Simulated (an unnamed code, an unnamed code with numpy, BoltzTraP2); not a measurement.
# RbAgBr2 (invented, started as CuAu-ordered zincblende): polar coupling, polarons and model mobilities

Aim: how strongly do carriers in RbAgBr2 (invented, started as CuAu-ordered zincblende) couple to the lattice, and what mobility can be expected? The cell was relaxed beforehand at this level; its volume lies 16.0 % under that of the starting entry.

Program: the unnamed code. Level of theory: DFT PBE, scalar-relativistic, plane waves, PAW. Results are calculated unless marked as measured.

## 1. The starting structure

Symmetry: P4/mmm, No. 123, tetragonal system. Conventional cell: a = 5.565 Å, b = 5.565 Å, c = 4.577 Å, α = 90.00°, β = 90.00°, γ = 90.00°. Nearest to Rb lie 8 Br at 3.60 Å. Nearest to Ag lie 4 Br at 2.78 Å. Nearest to Br lie 2 Ag at 2.78 Å and 4 Rb at 3.60 Å. Farther neighbours and most contacts between anions are not listed. That group holds within 0.01 Å; judged at 0.001 Å it is P-4m2 (No. 115).

## 2. Tighter thresholds

The runs that follow take small differences, which need a base closer to rest than an ordinary relaxation gives.

Contents of input.yaml:

```yaml
crystal:
  lattice:
    - [5.5650222216, 0.0, 0.0]
    - [0.0, 5.5650222216, 0.0]
    - [0.0, 0.0, 4.5766209777]
  atoms:
    - { symbol: Rb, position: [0.0, 0.0, 0.0] }
    - { symbol: Ag, position: [0.5, 0.5, 0.5] }
    - { symbol: Br, position: [0.0, 0.5, 0.5004490056] }
    - { symbol: Br, position: [0.5, 0.0, 0.4995509944] }
kpoints:
  mp_grid: { grid: [6, 6, 8] }
hamiltonian:
  xc: pbe
scf:
  occupations: { method: gaussian, width: 0.01 }
output:
  forces: true
  stress: true
  eigenvalues: true
  write_density: true
  write_potential: true
  elf: true
  volumetric_format: npy
relax:
  adjacent_minimum: "off"
  f_tol: 0.001
  max_steps: 60
  cell: { stress_tol: 0.01 }
```

Command:

```bash
dft run input.yaml --threads 2 --pin off --max-ram 5120MiB --backend cpu --events-out ev --progress --plain --runs-dir out
```

Numbers of over 12 decimals in the logs are rounded to 6 here.

Output:

```text
Engine: dft, x86_64-unknown-linux-gnu
Pseudopotentials: kind: paw
Pseudopotential: Rb, paw, valence charge 9, recommended cutoff 420 eV (normal), Rb.paw
Pseudopotential: Ag, paw, valence charge 19, recommended cutoff 420 eV (normal), Ag.paw
Pseudopotential: Br, paw, valence charge 7, recommended cutoff 420 eV (normal), Br.paw
Functional definition: PBE
  parameter kappa = 0.804
[...]
F+E_penalty+E_count = -16428.34857617 eV   max|allowed force component| = 1.608e-4 eV/Å   (the final SCF, on the basis selected at the relaxed cell)
  cell:  # Å, volume = 141.7946 Å³
    - [5.565775, 0, 0]
    - [0, 5.565775, 0.0]
    - [0, 0.0, 4.577290]
  atoms:
    - { symbol: Rb, position: [0, 0, 0] }
    - { symbol: Ag, position: [0.5, 0.5, 0.5] }
    - { symbol: Br, position: [0, 0.5, 0.500433] }
    - { symbol: Br, position: [0.5, 0, 0.499567] }
[key lines of the parts left out:]
SCF converged after 6 iterations
Free energy (F): -16428.348576 eV
Fermi energy:    4.423271 eV
P = ⅓ Tr σ = 0.0069 GPa (0.069 kbar)
```

Run time: 8.5 s. Hardware: 2 threads of AMD EPYC 9R45, shared host; peak memory 0.55 GiB; 17 s of CPU time.

Little changed from the start: no atom moved by 0.005 Å and no cell edge by 0.1 %.

Numbers from this step:

| Quantity | Value |
| --- | --- |
| free energy | -16428.3486 eV |
| pressure | 0.006931 GPa |
| energy per atom | -4107.0871 eV |
| volume per atom | 35.45 Å³ |
| VBM k | -0.5, -0.5, -0.5 |
| CBM k | 0, 0, 0 |
| gap on the ground-state mesh | 0.1909 eV |
| direct gap on the ground-state mesh | 2.115 eV |

## 3. Curvature at the band edges

Central differences along 13 directions give the curvature at each extremum. Two step lengths are used, which the caption names.

Contents of input.yaml:

```yaml
crystal:
  lattice:
    - [5.5657747582, 0.0, 0.0]
    - [0.0, 5.5657747582, 0.0]
    - [0.0, 0.0, 4.5772895974]
  atoms:
    - { symbol: Rb, position: [0.0, 0.0, 0.0] }
    - { symbol: Ag, position: [0.5, 0.5, 0.5] }
    - { symbol: Br, position: [0.0, 0.5, 0.5004329487] }
    - { symbol: Br, position: [0.5, 0.0, 0.4995670513] }
kpoints:
  mp_grid: { grid: [6, 6, 8] }
hamiltonian:
  xc: pbe
scf:
  occupations: { method: gaussian, width: 0.01 }
  n_extra_bands: 10
output:
  eigenvalues: true
  eigenstates:
    kpoints:
      - [0.0, 0.0, 0.0]
      - [0.007086565, 0.0, 0.0]
      - [0.0, 0.007086565, 0.0]
      - [0.0, 0.0, 0.005827986]
      - [0.005010958, 0.005010958, 0.0]
      - [0.005010958, -0.005010958, 0.0]
      - [0.005010958, 0.0, 0.004121009]
      - [0.005010958, 0.0, -0.004121009]
      [... 98 more points cut here ...]
checkpoint:
  read: start.run
  write: ck
  compress: false
  write_wavefunctions: false
  write_every: 100000
```

Output:

```text
Warning: checkpoint.read: basis.xc_grid differs: saved 2, current 1 (points along each axis for each point of the dense box; where the key is left out runs that use forces, runs that use the stress, dielectric runs by a finite field, finite-displacement phonons, runs of phonons.displacement_patterns under a GGA or a meta-GGA, phonons by method: dfpt, dielectric runs by the response, runs on support functions, runs on [...]
[...]
--- Band table (eV; the first three rows and the last of 50) ---
  k-point 0: bands = [... 17 lower, 1.8601, 2.2667, 2.2667, 2.2686, 4.5188, 7.8845, 8.8407, 9.6658, ... 6 higher]
  k-point 1: bands = [... 17 lower, 1.7056, 2.1679, 2.2537, 2.2537, 4.6564, 8.1153, 8.9768, 9.9667, ... 6 higher]
  k-point 2: bands = [... 17 lower, 1.3849, 1.9426, 2.2245, 2.2245, 4.9832, 8.7075, 9.0634, 10.5735, ... 6 higher]
  k-point 49: bands = [... 17 lower, 2.1509, 2.1509, 2.6561, 4.3278, 6.4428, 9.1867, 9.3283, 9.3283, ... 6 higher]
[key lines of the parts left out:]
SCF converged after 3 iterations
Free energy (F): -16428.348671 eV
Fermi energy:    4.423300 eV
```

Elapsed: 7.3 s, on 2 threads; peak memory 0.56 GiB.

Numbers from this step:

| Quantity | Value |
| --- | --- |
| free energy | -16428.3487 eV |
| energy per atom | -4107.0872 eV |
| gap | 0.1909 eV |
| least direct gap at the extrema | 2.115 eV |

Principal masses from central differences at 0.008 and 0.03 1/Å; none where several bands meet, where no mass tensor could be fitted or where the gap at the point is too small for a parabola. Band extrema:

```tsv
band	point	k1	k2	k3	valleys in the zone	degeneracy	E - E_VBM (eV)	direct gap there (eV)	m1 (m_e)	m2 (m_e)	m3 (m_e)	DOS mass of one valley (m_e)	conductivity mass (m_e)	non-parabolicity (1/eV)
conduction	Γ	0	0	0	1	1	0.1909	2.25	0.227	0.227	0.755	0.338	0.296	-
valence	A	-0.5	-0.5	-0.5	1	1	0	2.115	0.323	0.323	25.4	1.38	0.482	-
```

The refined gap is 0.191 eV, within a few meV of the value on the ground-state mesh.

## 4. Deformation potentials

Levels of different cells share no zero. Differences between bands need none; single edges are taken against the potential at the nuclei and a deep semicore band.

This step: DFT PBE, scalar-relativistic, plane waves, PAW (unnamed code with numpy post-processing).

This step gave:

* modulus for uniform scaling (Voigt): 19.8 GPa
* conduction volume potential: -1.505 eV, from the deepest semicore band
* valence volume potential: -4.033 eV, from the deepest semicore band
* longitudinal constants: 42.4, 42.4, 15.9 GPa, along x, y and z of the run's Cartesian frame, ions relaxed
* effective acoustic potentials: 2.03, 4.26 eV, electrons and holes, as the scattering model takes them: the volume part, with a shear part where a uniaxial potential or b and d were obtained; below cubic symmetry the r.m.s. over the strain directions that were run, each counted once
* bulk modulus: 13 GPa
* volume deformation potential of the gap: 2.529 eV, dE_gap/dlnV
* pressure coefficient of the gap: -121.9 meV/GPa

Central differences at +-0.005; hydro per unit volume strain; mean over a degenerate set; potential at the nuclei: smooth potential under a Gaussian of 0.2 Å, mean over atoms; neither reference gives absolute potentials. Deformation, by row:

```tsv
strain	band	point	kx (Å⁻¹)	ky (Å⁻¹)	kz (Å⁻¹)	dE/d(strain), from the electrostatic potential at the nuclei (eV)	the same from the deepest semicore band (eV)	lowest branch less the mean (eV)	highest branch less the mean (eV)
hydro	conduction	Γ	0	0	0	-1.288	-1.505	-	-
hydro	valence	A	-0.564	-0.564	-0.686	-3.816	-4.033	-	-
xx	conduction	Γ	0	0	0	-2.873	-2.719	-	-
xx	valence	A	-0.564	-0.564	-0.686	-6.179	-6.025	-	-
zz	conduction	Γ	0	0	0	1.884	0.936	-	-
zz	valence	A	-0.564	-0.564	-0.686	0.913	-0.036	-	-
```

One per cent more volume, by uniform scaling, moves the gap of 0.19 eV by +25 meV.

## 5. Linear response at Γ

The response to fields and displacements at Γ gives ε∞, the Born charges and the optical modes.

This step: DFT PBE, scalar-relativistic, plane waves, PAW (unnamed code).

input.yaml, the sections that differ from step 3:

```yaml
scf:
  occupations: { method: fixed }
output:
  eigenvalues: true
phonons:
  method: dfpt
  dielectric: true
  rigid_motions: translations
# crystal, kpoints, hamiltonian: as in step 3
# checkpoint: removed
```

Output:

```text
[...]
Crystal: 4 atoms, lattice volume = 141.795 Å³
Basis set: ecut = 420 eV, 2771 PW (Γ), exchange–correlation on 80×80×64 points (8 copies of the dense FFT grid, shifted against one another)
Bands: 26, of which v1, the nominal top of the filled ones, is band 21 counted from 1 (20 counted from 0)
Symmetry: 8 space group operations
k-points: 148 of 288 (irreducible under 1 space group operation, time reversal used)
[...]
optical modes at Γ + LO–TO along q̂ = [1.0000, 0.0000, 0.0000]:
      ω (cm⁻¹)  modes    IR ((D/Å)²/amu)
[...]
optical modes at Γ + LO–TO along q̂ = [0.0000, 1.0000, 0.0000]:
      ω (cm⁻¹)  modes    IR ((D/Å)²/amu)
[...]
optical modes at Γ + LO–TO along q̂ = [0.0000, 0.0000, 1.0000]:
      ω (cm⁻¹)  modes    IR ((D/Å)²/amu)
[...]
42.01      2             0.0076
         73.19      2             2.5974
         99.49      1             0.8680
        129.52      2             2.1933
[key lines of the parts left out:]
SCF converged after 9 iterations
Free energy (F): -16428.348576 eV
Fermi energy:    4.327838 eV
```

The job ended after 88 s (2 threads; peak memory 2.3 GiB).

This step gave:

```
free energy     : -16428.3486 eV
energy per atom : -4107.0871 eV
point group     : -42m
```

ε∞:

```
4.16 0.00 0.00
0.00 4.16 0.00
0.00 0.00 2.61
```

ε₀ (ions relaxed, fixed cell):

```
8.83 0.00 0.00
0.00 8.83 0.00
0.00 0.00 5.29
```

Born charge (rows field, columns displacement) (e), principal values of the symmetric part by kind of site:

```tsv
atom	atoms with these values	low	middle	high	mean
Rb1	1	1.17	1.17	1.35	1.23
Ag2	1	0.24	1.79	1.79	1.27
Br3	2	-1.87	-1.08	-0.80	-1.25
```

In full for Ag2:

```
1.79 0.00 0.00
0.00 1.79 0.00
0.00 0.00 0.24
```

No LO-TO term; unit eigenvectors of the mass-weighted matrix. The modes at Γ (shares of kinetic energy by element, %):

```tsv
mode	frequency (cm⁻¹)	symmetry	Rb %	Ag %	Br %
1	0.0	-	24	31	45
2	0.0	-	24	31	45
3	0.0	-	24	31	45
4	16.6	A1	0	0	100
5	41.9	-	24	66	10
6	42.0	-	39	39	22
7	42.0	-	39	39	22
8	70.0	B2	52	3	45
9	73.2	E	36	5	58
10	73.2	E	36	5	58
11	129.5	E	0	25	75
12	129.5	E	0	25	75
```

Displacements in mode 4 (16.6 cm⁻¹), the largest set to 1:
```
Rb1  0.00  0.00  0.00
Ag2  0.00  0.00  0.00
Br3  0.00  0.00  1.00
Br4  0.00  0.00 -1.00
```

Displacements in mode 9 (73.2 cm⁻¹), the largest set to 1:
```
Rb1 -0.36 -0.78  0.00
Ag2 -0.12 -0.27  0.00
Br3  0.09  1.00  0.00
Br4  0.46  0.19  0.00
```

The ions raise the dielectric constant from 3.65 to 7.65, as means over the axes. At Γ itself the modes leave out the LO-TO term; with it the longitudinal polar modes lie above their transverse partners.

## 6. Models fed with these numbers

The masses and dielectric data now enter closed formulas: Feynman's polaron for polar coupling, and, with the potentials and the stiffness, relaxation times for acoustic, polar and impurity scattering.

This step: DFT PBE, scalar-relativistic, plane waves, PAW (unnamed code with numpy post-processing).

Numbers from this step:

* electron hydrogenic level: 68.7 meV, effective-mass donor or acceptor, conductivity mass and static constant
* electron bohr radius: 13.7 Å

Parabolic valleys; elastic rates added, polar scattering with in-scattering (Rode's ladder). Electrons at 300 K, model:

```tsv
n = N_ionised (cm^-3)	mobility (cm²/Vs)	|S| (uV/K)	conductivity (S/cm)	power factor (uW/cm K²)
1.00e15	60.1	971	0.00963	0.00908
1.00e16	59.8	773	0.0959	0.0573
1.00e17	58.5	577	0.937	0.312
1.00e18	55	385	8.81	1.31
1.00e19	54.4	198	87.2	3.4
1.00e20	59.7	62	956	3.67
```

Isotropic Froehlich model, one effective LO mode; binding, v, w, mass and radius near 0 K, while the mobility takes v and w at 300 K. Polarons, by row:

```tsv
carrier	Froehlich alpha	alpha hw (meV)	Feynman binding energy (meV)	v	w	model mass v²/w² (band masses)	radius (Å)	Hellwarth mobility at 300 K (cm²/Vs)
electron	2.54	37.3	38.9	3.29	2.58	1.62	42.6	39.8
hole	5.14	75.5	82.9	4.1	2.04	4.02	13.5	7.5
```

300 K, model. Table of mobility, electron, mobility by carriers:

```tsv
carriers (cm^-3)	mobility, electron, mobility (cm²/Vs)
1.0e15	60.1
1.0e16	59.8
1.0e17	58.5
1.0e18	55
1.0e19	54.4
1.0e20	59.7
```

Models at n = N_ionised = 1e16 cm^-3; no intervalley or optical deformation scattering. Table of electron mobility by temperature; values in cm²/Vs:

```tsv
temperature (K)	Hellwarth polaron	acoustic	polar optical	impurity	total
100	88.4	44400	220	7700	197
150	59.9	24200	113	12100	108
200	49.3	15700	82.3	16900	80.5
300	39.8	8560	60.7	27600	59.8
400	34.9	5560	51.4	39200	50.6
500	31.7	3980	45.7	51800	44.9
700	27.6	2400	38.5	79300	37.6
```

Models at n = N_ionised = 1e16 cm^-3; no intervalley or optical deformation scattering. The hole mobility, Hellwarth polaron by temperature:

```tsv
temperature (K)	hole mobility, Hellwarth polaron (cm²/Vs)
100	12.6
150	9.28
200	8.28
300	7.5
400	7.08
500	6.76
700	6.26
```

Formulas: α = (e²/4πε₀ħ)(1/ε∞ − 1/ε₀)√(m/2ħω) with the density-of-states mass of one valley; Feynman's variational v and w at temperature (Ōsaka), with Hellwarth's mobility on the conductivity mass; acoustic rate ∝ D² kT g(E)/C; Brooks–Herring impurities; elastic rates added at each energy, and the polar term solved with its in-scattering on Rode's ladder of energies E ± ħω; hydrogenic level 13.6 eV · m/ε₀² on the conductivity mass. The relaxation-time rows were computed again from the same inputs, since a first pass had left out the in-scattering and read low.

The models took:

| Property | Result |
| --- | --- |
| masses from | DFT PBE, scalar-relativistic, plane waves, PAW  |
| coupling from | DFT PBE, scalar-relativistic, plane waves, PAW  |
| ε∞ | 3.647  |
| ε static | 7.649  |
| LO energy | 14.7 meV, effective (Hellwarth-Biaggio B) |
| longitudinal modulus | 33.6 GPa |
| potential reference | deepest semicore band  |
| electron DOS mass | 0.338 m_e, one valley and band |
| electron conductivity mass | 0.296 m_e |
| electron valleys or bands | 1  |
| electron deformation potential | 2.03 eV (0.5 at least) |
| hole DOS mass | 1.38 m_e, one valley and band |
| hole conductivity mass | 0.482 m_e |
| hole valleys or bands | 1  |

## 7. Results

| Item | Value |
| --- | --- |
| electron polaron | α = 2.54, binding 38.9 meV, Hellwarth mobility (polar modes) 39.8 cm²/Vs at 300 K |
| hole polaron | α = 5.14, binding 82.9 meV, Hellwarth mobility (polar modes) 7.5 cm²/Vs at 300 K |
| electron mobility, model, 300 K, 1e17 cm⁻³ | 58.5 cm²/Vs |
| electron hydrogenic level | 68.7 meV, effective-mass donor or acceptor, conductivity mass and static constant |
| electron bohr radius | 13.7 Å |

What this shows: The relaxation-time mobilities include in-scattering, computed again from the inputs after a first pass without it. Both carriers couple with intermediate strength, and form large polarons of raised mass. No relaxation-time mobility is given for the hole: its polar coupling is too strong for a scattering picture. The continuum model cannot tell whether a carrier traps itself on a few atoms, as holes do in many halides and oxides. With so small a gap the lightly doped rows ignore the carriers excited across it. Two models stand side by side: the polaron model dresses the carrier and counts polar modes alone, while the relaxation-time model keeps the bare mass and adds acoustic and impurity scattering, so their mobilities need not agree. Hellwarth's formula also reads low where kT is well under the phonon energy, by about 3kT/2ħω. For electrons at 300 K and 1e16 cm⁻³ the polar optical scattering limits the model's mobility. The pressure coefficient in the table follows from the strain along each axis, since pressure strains this cell unevenly. The masses differ strongly by direction, which one averaged mobility hides. These are closed-form models on parabolic, isotropic bands, good for trends. They leave out intervalley, optical deformation and piezoelectric scattering, so where polar coupling is weak the mobilities can be several times too high, for holes up to ten times. Semilocal functionals usually give gaps that are too small, and light masses that are too light along with them. Spin–orbit coupling is left out, which can shift and split bands of the heavier elements. The structure was built on a prototype and is not known to exist; its stability against other structures was not tested. Below cubic symmetry pressure strains the axes unequally, so the pressure coefficient is built from the potentials along the axes and differs from −a/B. The relaxation ended in space group P4/mmm.

[Launcher and loader lines and one remark on files are left out of these logs.]

[Logs are printed without paths, hosts, clocks, repeated set-up lines and the standing remarks that a program may print on its own settings, such as how far it seeks lower states.]

[Hosts, paths, dates, database ids (printed as entryN), source tags and the programs' standing remarks are cut or masked in the printed files.]
